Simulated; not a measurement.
## 2H-MoS2 3 layers, 2H (AA'): gap against displacement field D/eps0, fitted and tested on a withheld row

System: 2H-MoS2 3 layers, 2H (AA'), 6 S and 3 Mo in the cell. Cell as run: a = 3.151, b = 3.151, c = 61.046 Å, angles 90.0, 90.0, 120.0°, 9 atoms. From the study “The 3-layer 2H-MoS2 (2H stacking) between two gates”.

Method: plane-wave DFT, PBE-D3(BJ), built-in PAW (set soft_1); response to a displacement field between two gates; PAW set soft_1. The program's warnings: xc potential rough in thin density. Spin-orbit coupling is left out, which matters for the bands of elements this heavy.

The smaller of the gaps on the path and on the k-mesh, counted as 0 under 0.03 eV.

Computed values, one withheld:

| displacement field D/eps0 (V/nm) | gap (eV) |
| --- | --- |
| -1.8095 | 0.9463 |
| 0 | 1.0081 |
| 0.90476 | 0.9920 |
| 1.8095 | 0.9463 |
| 2.7143 | ? |
| 3.619 | 0.7683 |

**Question.** Fit the rows given and predict the gap at displacement field D/eps0 = 2.7143 V/nm.

**Law.** A field shifts band edges to first order where they sit on different layers and to second order through mixing, so the gap is fitted as a parabola in the field. In symbols, E_g = c0 + c1 D + c2 D², with gap in eV.

**Fit.** Least squares on 5 rows gives c0 = 1.00693, c1 = 1.8477e-4 and c2 = -0.018298.

```csv
displacement field D/eps0 (V/nm),computed,fit,computed − fit
-1.8095,0.9463,0.94668,-0.00038
0,1.0081,1.00693,0.00117
0.90476,0.9920,0.99212,-0.00012
1.8095,0.9463,0.94735,-0.00105
3.619,0.7683,0.76795,0.00035
```

The linear term is 1.8e-4 eV per V/nm and the quadratic one -0.0183 eV per (V/nm)².

**Prediction.** At displacement field D/eps0 = 2.7143 V/nm the law predicts 0.87262 eV. The computed value is 0.8769 eV, 0.00428 above the prediction (0.5 % of it). The row lies between fitted rows, so this is an interpolation. The miss is 5.8 times the rms residual of the fit, 0.00074.

So the prediction fails: the law follows the fitted rows but not this one.

Wall times in the study that this comes from, which may hold more runs than are used here (PBE-D3(BJ), MoS2, 9 atoms, k-mesh 30×30×1, cutoff 420 eV), all on 4 threads of Arm Neoverse N1, shared host:

| run | runs | wall time |
| --- | --- | --- |
| SCF, bands and DOS | 3 | 4.7 to 4.8 min each |
| SCF and bands | 3 | 4.2 to 4.4 min each |

[Logs are printed without paths, hosts, clocks, repeated set-up lines and the standing remarks that a program may print on its own settings, such as how far it seeks lower states.]

[Hosts, paths, dates, database ids (printed as entryN), source tags and the programs' standing remarks are cut or masked in the printed files.]

[Maps of the electrostatic potential energy from the program leave out the sawtooth potential of an applied field or a dipole correction, so their vacuum need not be flat; planar profiles and work functions include it.]
